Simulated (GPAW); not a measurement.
# TiS2 (2H monolayer): G0W0 on several meshes in GPAW

Aim: the GW shift of TiS2 (2H monolayer) against the k mesh.

Calculated with GPAW 26.7.0; LDA and many-body steps on it, plane waves.

## (1) The starting structure

The cell holds 3 atoms: 1 Ti and 2 S. Its edges and angles: a = 3.255 Å, b = 3.255 Å, c = 14.400 Å, α = 90.0°, β = 90.0°, γ = 120.0°. Vacuum lies along c.

As a file:

```xyz
3
Lattice="3.2548 0.0000 0.0000 -1.6274 2.8187 0.0000 0.0000 0.0000 14.4000" Properties=species:S:1:pos:R:3
Ti    0.0000    1.8792    7.2000
S     1.6274    0.9396    8.6985
S     1.6274    0.9396    5.7015
```

The structure was relaxed with LDA. The runs that relaxed it are not among those shown.

## (2) Empty states on the mesh, 9×9×1 mesh, 224 bands

This step: GPAW 26.7.0; DFT, LDA, plane waves, PAW.

The sums over transitions need many empty states on a uniform mesh; this step solves for them.

Input file run.py:

```python
import json
import numpy as np
from gpaw.mpi import world
from gpaw import GPAW

calc = GPAW('gs.gpw').fixed_density(kpts={'size': (9, 9, 1), 'gamma': True},
    parallel={'domain': 1, 'band': 1},
    txt='nscf.txt')
calc.diagonalize_full_hamiltonian(nbands=224)
calc.write('full.gpw', mode='all')
res = {}
kpts = calc.get_ibz_k_points()
res['kpts'] = kpts
res['eigenvalues'] = [calc.get_eigenvalues(kpt=k) for k in range(len(kpts))]
res['n_electrons'] = calc.get_number_of_electrons()

if world.rank == 0:
    with open('result.json', 'w') as f:
        json.dump(res, f, default=lambda x: x.tolist())
```

Started as:

```
mpirun -n 4 gpaw python run.py
```

Numbers of over 12 decimals in the logs are rounded to 6 here.

The program printed:

```text
Diagonalizing LCAO Hamiltonian
Converting LCAO to pw mode
convergence criteria:
- Maximum integral of absolute [eigenst]ate change: 4e-08 eV^2 / valence electron
maximum number of iterations: 100

SCF iterations
|iter     |     time |      energy | eigst |  dens |
|iter:   1|  |             | +0.24 |       |
|iter:   2|  |             | -1.12 |       |
|iter:   3|  |             | -2.48 |       |
[...]
|iter:   9|  |             | -6.54 |       |
|iter:  10|  |             | -7.15 |       |
|iter:  11|  |             | -7.62c|       |
SCF steps: 11
  __  _  _
 | _ |_)|_||  |
 |__||  | ||/\| - 26.7.0

Input parameters:
  mode=PW(ecut=450.000000),
  convergence={'density': 1e-06, 'bands': -3},
  gpts=array([16, 16, 72]),
  kpts=MonkhorstPack(size=(9, 9, 1), gamma=True),
  maxiter=100,
  nbands=19,
  occupations=Occupations(name='fermi-dirac', width=0.001, fixmagmom=False),
  parallel={'domain': 1, 'band': 1},
  xc=XC(name='LDA')
Matrix size: 2891x2891
# Writing to full.gpw (mode='all')
  [... matrices ...]

timing:  # [seconds]
  Total: 64.213  # ━━━━━━━━━━━━━━━━━━━━━━━━━━━━━━━━━━━━━━━━━━━━━━━━━━━━━━━━━━
```

It took 69 s on 4 MPI ranks of Arm Neoverse V1, shared host; peak memory 3.3 GiB; 4.6 min of CPU time.

This step gave:

| Property | Result |
| --- | --- |
| gap | 0.6232 eV |
| k of the valence top | 0.2222, -0.1111, 0 |
| k of the conduction bottom | 0.4444, 0, 0 |
| least direct gap | 1.001 eV |
| k points computed | 12 |
| lowest point of the top converged band, above the valence top | 77.3228 eV |

On this mesh the gap is 0.623 eV.

## (3) 9×9×1

Now the one-shot GW correction: screening in the RPA, then the self-energy of the levels asked for.

This step: G0W0 on LDA, plane waves, PAW.

Input file run.py:

```python
import json
import numpy as np
from gpaw.mpi import world
from gpaw.response.g0w0 import G0W0

gw = G0W0('full.gpw',
    filename='gw',
    kpts=[0, 2, 9],
    bands=(10, 14),
    ecut=48,
    nbands=99,
    truncation='2D',
    integrate_gamma='sphere',
    q0_correction=True,
    frequencies={'type': 'nonlinear', 'domega0': 0.15, 'omega2': 15.0},
    eta=0.1,
    nblocksmax=True)
gw.calculate()
res = {mode: {k: v for k, v in r.items() if k != 'sigma_eskwn'}
       for mode, r in gw.all_results.items()}

if world.rank == 0:
    with open('result.json', 'w') as f:
        json.dump(res, f, default=lambda x: x.tolist())
```

Started as:

```
mpirun -n 4 gpaw python run.py
```

The program printed:

```text
Using integrator: PointIntegrator
NonLinearFrequencyDescriptor(from 0.000 to 99.497 eV, 178 points)
Nonperiodic BCs:  [False False  True]
Using integrator: PointIntegrator
NonLinearFrequencyDescriptor(from 0.000 to 99.497 eV, 178 points)
Nonperiodic BCs:  [False False  True]
Applying analytical 2D correction to W:
    Evaluating Gamma point contribution to W on a 19x19x1 grid
  ___  _ _ _
 |   || | | |
 | | || | | |
 |__ ||_____|
 |___|

BZ k-points: Symmetries present (total): 12

  [... matrices ...]
81 k-points: 9 x 9 x 1 Monkhorst-Pack grid
12 k-points in the irreducible part of the Brillouin zone
       k-points in crystal coordinates                weights
   0:     0.00000000    0.00000000    0.00000000          1/81
   1:     0.11111111    0.00000000    0.00000000          6/81
   2:     0.22222222   -0.11111111    0.00000000          6/81
   3:     0.22222222    0.00000000    0.00000000          6/81
   4:     0.33333333   -0.11111111    0.00000000         12/81
   5:     0.33333333    0.00000000    0.00000000          6/81
   6:     0.33333333    0.33333333    0.00000000          2/81
   7:     0.44444444   -0.22222222    0.00000000          6/81
   8:     0.44444444   -0.11111111    0.00000000         12/81
   9:     0.44444444    0.00000000    0.00000000          6/81
          ...
  11:     0.44444444    0.44444444    0.00000000          6/81

Distributing spins, k-points and bands (1 x 3 x 4) over 1 process
Number of blocks: 4

Quasi particle states:
k-points (IBZ indices): [0, 2, 9]
Band range: (10, 14)
  [... matrices ...]
Computational parameters:
Plane wave cut-off: 48 eV
Number of bands: 99
Coulomb cutoff: 2D
Broadening: 0.1 eV

fxc modes: GW
Kernel: RPA
Using full-frequency real axis integration
Summing all q:

Calculating screened Coulomb potential
2D Coulomb truncation
NonLinearFrequencyDescriptor(from 0.000 to 99.497 eV, 178 points)
Removing empty qpoint cache files...

Calculating chi0 body with:
    Ground state adapter containing:
    Number of spins: 1
    Number of kpoints: 81
    Number of irreducible kpoints: 12
    Number of completely occupied states: 12
    Number of partially occupied states: 12
    Occupied states memory: 3.375 M / cpu

    Linear response parametrization:
    q_c: [0.0, 0.0, 0.0]
    Number of frequency points: 178
    Planewave cutoff: 48.0
    Number of bands: 99
    Number of planewaves: 95
    Broadening (eta): 0.1
    comm.size: 4
    kncomm.size: 1
    blockcomm.size: 4

    Memory estimate of potentially large arrays:
        chi0_wGG: 6.128120 M / cpu
Integrating chi0 body.

Symmetries of q_c:
    Direct symmetries (Uq -> q): 12
    Indirect symmetries (TUq -> q): 12
In total 24 allowed symmetries.

  [... matrices ...]
12 groups of equivalent kpoints. 85.185185% reduction.

Integral kind: spectral function
Integrating chi0 head and wings.

Symmetries of q_c:
    Direct symmetries (Uq -> q): 12
    Indirect symmetries (TUq -> q): 12
In total 24 allowed symmetries.

  [... matrices ...]
12 groups of equivalent kpoints. 85.185185% reduction.

Integral kind: spectral function wings

Calculating chi0 body with:
    Ground state adapter containing:
    Number of spins: 1
    Number of kpoints: 81
    Number of irreducible kpoints: 12
    Number of completely occupied states: 12
    Number of partially occupied states: 12
    Occupied states memory: 3.375 M / cpu

[... the further q-points ...]

Results:
f:      Occupation numbers
eps:     KS-eigenvalues [eV]
vxc:     KS vxc [eV]
exx:     Exact exchange [eV]
sigma:   Self-energies [eV]
dsigma:  Self-energy derivatives
Z:       Renormalization factors
qp:      QP-energies [eV]

k-point 0 (0): (0.000, 0.000, 0.000)                GW
band       f     eps     vxc     exx   sigma  dsigma       Z      qp
                                                                   GW
  10   1.000  -1.954 -18.494 -19.460   1.637  -0.468   0.681  -1.497
  11   1.000  -1.954 -18.494 -19.460   1.637  -0.468   0.681  -1.497
  12   0.000  -0.127 -18.904 -11.259  -5.202  -0.560   0.641   1.439
  13   0.000   1.660 -19.691 -13.889  -3.541  -0.515   0.660   3.153

k-point 1 (2): (0.222, -0.111, 0.000)                GW
band       f     eps     vxc     exx   sigma  dsigma       Z      qp
                                                                   GW
  10   1.000  -2.775 -17.298 -18.513   1.664  -0.495   0.669  -2.475
  11   1.000  -1.827 -15.610 -17.827   2.128  -0.453   0.688  -1.888
[...]
k-point 2 (9): (0.444, 0.000, 0.000)                GW
band       f     eps     vxc     exx   sigma  dsigma       Z      qp
                                                                   GW
[...]
11   1.000  -2.204 -16.434 -18.193   1.877  -0.455   0.687  -2.123
  12   0.000  -1.203 -16.910 -11.086  -3.838  -0.474   0.678   0.144
  13   0.000   1.040 -22.424 -13.713  -5.773  -0.475   0.678   3.031
```

It took 81 s on 4 MPI ranks; peak memory 1.7 GiB.

Numbers from this step:

```yaml
g0w0_gap_on_the_points_computed: 1.641 eV
least_direct_g0w0_gap_on_the_computed_points: 2.267 eV
z_at_the_valence_top: 0.6811
z_at_the_conduction_bottom: 0.6784
starting_gap_on_the_mesh: 0.6232 eV
k_of_the_valence_top: 0, 0, 0
k_of_the_conduction_bottom: 0.4444, 0, 0
```

The gap on the mesh goes from 0.62 eV to 1.64 eV, a correction of +1.02 eV.

## (4) Empty states on the mesh, 6×6×1 mesh, 109 bands

This step: DFT, LDA, plane waves, PAW.

Input file run.py:

```python
import json
import numpy as np
from gpaw.mpi import world
from gpaw import GPAW

calc = GPAW('gs.gpw').fixed_density(kpts={'size': (6, 6, 1), 'gamma': True},
    nbands=127,
    convergence={'bands': 109},
    txt='nscf.txt')
calc.write('full.gpw', mode='all')
res = {}
kpts = calc.get_ibz_k_points()
res['kpts'] = kpts
res['eigenvalues'] = [calc.get_eigenvalues(kpt=k) for k in range(len(kpts))]
res['n_electrons'] = calc.get_number_of_electrons()

if world.rank == 0:
    with open('result.json', 'w') as f:
        json.dump(res, f, default=lambda x: x.tolist())
```

Started as:

```
mpirun -n 4 gpaw python run.py
```

The program printed:

```text
Diagonalizing LCAO Hamiltonian
Converting LCAO to pw mode
convergence criteria:
- Maximum integral of absolute [eigenst]ate change: 4e-08 eV^2 / valence electron
maximum number of iterations: 100

SCF iterations
|iter     |     time |      energy | eigst |  dens |
|iter:   1|  |             | +4.02 |       |
|iter:   2|  |             | +2.81 |       |
|iter:   3|  |             | +1.66 |       |
[...]
|iter:  12|  |             | -6.64 |       |
|iter:  13|  |             | -7.32 |       |
|iter:  14|  |             | -7.60c|       |
SCF steps: 14
  __  _  _
 | _ |_)|_||  |
 |__||  | ||/\| - 26.7.0

Input parameters:
  mode=PW(ecut=450.000000),
  convergence={'bands': 109},
  gpts=array([16, 16, 72]),
  kpts=MonkhorstPack(size=(6, 6, 1), gamma=True),
  maxiter=100,
  nbands=127,
  occupations=Occupations(name='fermi-dirac', width=0.001, fixmagmom=False),
  parallel={},
  xc=XC(name='LDA')
# Writing to full.gpw (mode='all')
  [... matrices ...]

timing:  # [seconds]
  Total: 0.041  # ━━━━━━━━━━━━━━━━━━━━━━━━━━━━━━━━━━━━━━━━━━━━━━━━━━━━━━━━━━━
```

Run time: 19 s. Hardware: 4 MPI ranks; peak memory 0.81 GiB; 77 s of CPU time.

Numbers from this step:

| Quantity | Value |
| --- | --- |
| gap | 0.7146 eV |
| k of the valence top | 0.3333, -0.1667, 0 |
| k of the conduction bottom | 0.5, 0.5, 0 |
| least direct gap | 0.9655 eV |
| k points computed | 7 |
| lowest point of the top converged band, above the valence top | 45.89 eV |

On this mesh the gap is 0.715 eV.

## (5) 6×6×1

This step: G0W0 on LDA, plane waves, PAW.

Input file run.py:

```python
import json
import numpy as np
from gpaw.mpi import world
from gpaw.response.g0w0 import G0W0

gw = G0W0('full.gpw',
    filename='gw',
    kpts=[0, 2, 6],
    bands=(10, 14),
    ecut=48,
    nbands=99,
    truncation='2D',
    integrate_gamma='sphere',
    q0_correction=True,
    frequencies={'type': 'nonlinear', 'domega0': 0.15, 'omega2': 15.0},
    eta=0.1,
    nblocksmax=True)
gw.calculate()
res = {mode: {k: v for k, v in r.items() if k != 'sigma_eskwn'}
       for mode, r in gw.all_results.items()}

if world.rank == 0:
    with open('result.json', 'w') as f:
        json.dump(res, f, default=lambda x: x.tolist())
```

Started as:

```
mpirun -n 4 gpaw python run.py
```

The program printed:

```text
Using integrator: PointIntegrator
NonLinearFrequencyDescriptor(from 0.000 to 99.497 eV, 178 points)
Nonperiodic BCs:  [False False  True]
Using integrator: PointIntegrator
NonLinearFrequencyDescriptor(from 0.000 to 99.497 eV, 178 points)
Nonperiodic BCs:  [False False  True]
Applying analytical 2D correction to W:
    Evaluating Gamma point contribution to W on a 27x27x1 grid
  ___  _ _ _
 |   || | | |
 | | || | | |
 |__ ||_____|
 |___|

BZ k-points: Symmetries present (total): 12

  [... matrices ...]
36 k-points: 6 x 6 x 1 Monkhorst-Pack grid + [1/12,1/12,0.000000]
7 k-points in the irreducible part of the Brillouin zone
       k-points in crystal coordinates                weights
   0:     0.00000000    0.00000000    0.00000000          1/36
   1:     0.16666667    0.00000000    0.00000000          6/36
   2:     0.33333333   -0.16666667    0.00000000          6/36
   3:     0.33333333    0.00000000    0.00000000          6/36
   4:     0.33333333    0.33333333    0.00000000          2/36
   5:     0.50000000    0.33333333    0.00000000         12/36
   6:     0.50000000    0.50000000    0.00000000          3/36

Distributing spins, k-points and bands (1 x 3 x 4) over 1 process
Number of blocks: 4

Quasi particle states:
k-points (IBZ indices): [0, 2, 6]
Band range: (10, 14)
  [... matrices ...]
Computational parameters:
Plane wave cut-off: 48 eV
Number of bands: 99
Coulomb cutoff: 2D
Broadening: 0.1 eV

fxc modes: GW
Kernel: RPA
Using full-frequency real axis integration
Summing all q:

Calculating screened Coulomb potential
2D Coulomb truncation
NonLinearFrequencyDescriptor(from 0.000 to 99.497 eV, 178 points)
Removing empty qpoint cache files...

Calculating chi0 body with:
    Ground state adapter containing:
    Number of spins: 1
    Number of kpoints: 36
[...]
comm.size: 4
    kncomm.size: 1
    blockcomm.size: 4

    Memory estimate of potentially large arrays:
        chi0_wGG: 6.128120 M / cpu
Integrating chi0 body.

Symmetries of q_c:
    Direct symmetries (Uq -> q): 12
    Indirect symmetries (TUq -> q): 12
In total 24 allowed symmetries.

  [... matrices ...]
7 groups of equivalent kpoints. 80.555556% reduction.

Integral kind: spectral function
Integrating chi0 head and wings.

Symmetries of q_c:
    Direct symmetries (Uq -> q): 12
    Indirect symmetries (TUq -> q): 12
In total 24 allowed symmetries.

  [... matrices ...]
7 groups of equivalent kpoints. 80.555556% reduction.

Integral kind: spectral function wings

Calculating chi0 body with:
    Ground state adapter containing:
    Number of spins: 1
    Number of kpoints: 36
    Number of irreducible kpoints: 7
    Number of completely occupied states: 12
    Number of partially occupied states: 12
[... the further q-points ...]

Results:
f:      Occupation numbers
eps:     KS-eigenvalues [eV]
vxc:     KS vxc [eV]
exx:     Exact exchange [eV]
sigma:   Self-energies [eV]
dsigma:  Self-energy derivatives
Z:       Renormalization factors
qp:      QP-energies [eV]

k-point 0 (0): (0.000, 0.000, 0.000)                GW
band       f     eps     vxc     exx   sigma  dsigma       Z      qp
                                                                   GW
  10   1.000  -1.954 -18.494 -19.459   1.625  -0.474   0.678  -1.506
  11   1.000  -1.954 -18.494 -19.459   1.625  -0.474   0.678  -1.506
  12   0.000  -0.127 -18.904 -11.240  -5.175  -0.577   0.634   1.451
[...]
k-point 1 (2): (0.333, -0.167, 0.000)                GW
band       f     eps     vxc     exx   sigma  dsigma       Z      qp
                                                                   GW
[...]
k-point 2 (6): (0.500, 0.500, 0.000)                GW
band       f     eps     vxc     exx   sigma  dsigma       Z      qp
                                                                   GW
[...]
12   0.000  -1.182 -16.766 -10.986  -3.813  -0.493   0.670   0.136
  13   0.000   1.035 -22.587 -13.783  -5.809  -0.503   0.665   3.027
```

Wall time 28 s (4 MPI ranks); peak memory 1.2 GiB.

Numbers from this step:

| Item | Value |
| --- | --- |
| G0W0 gap on the points computed | 1.642 eV |
| least direct G0W0 gap on the computed points | 2.262 eV |
| Z at the valence top | 0.6785 |
| Z at the conduction bottom | 0.6696 |
| starting gap on the mesh | 0.7146 eV |
| k of the valence top | 0, 0, 0 |
| k of the conduction bottom | 0.5, 0.5, 0 |

Against G0W0 in GPAW (9×9×1 mesh, 99 bands, screening to 48 eV, full frequency, Hilbert transform), the gap moves by +0.001 eV.

## (6) Side by side

Times are wall times on 4 MPI ranks of Arm Neoverse V1, shared host, good to a factor of about two.

```csv
run,mesh,bands,screening cutoff (eV),DFT gap (eV),gap on the mesh (eV),direct (eV),time
9×9×1,9×9×1,99,48,0.623,1.641,2.267,81 s
6×6×1,6×6×1,99,48,0.715,1.642,2.262,28 s
```

## (7) Outcome

```json
{"9×9×1": "1.641 eV", "6×6×1": "1.642 eV", "known limits": "not at the basis limit"}
```

In words: 6×6×1: no change against 9×9×1, +0.091 eV of it in the start. Bands and cutoff are finite, so the gap is not at the basis limit. The miss can reach some tenths of an eV and take either sign; the mesh is an error of its own. These stock PAW sets were not made for GW. In the G0W0 runs levels were corrected at 3 k points alone, so a gap called «on the mesh» is the least over those, and an edge elsewhere would be missed.

[Paths, hosts, dates, memory and timing lines, banners, echoed tables and standing remarks are left out of the program output.]

[Logs are printed without paths, hosts, clocks, repeated set-up lines and the standing remarks that a program may print on its own settings, such as how far it seeks lower states.]

[Runs of the session that timed out or met a known fault of the program may be left out.]

[Hosts, paths, dates, database ids (printed as entryN), source tags and the programs' standing remarks are cut or masked in the printed files.]
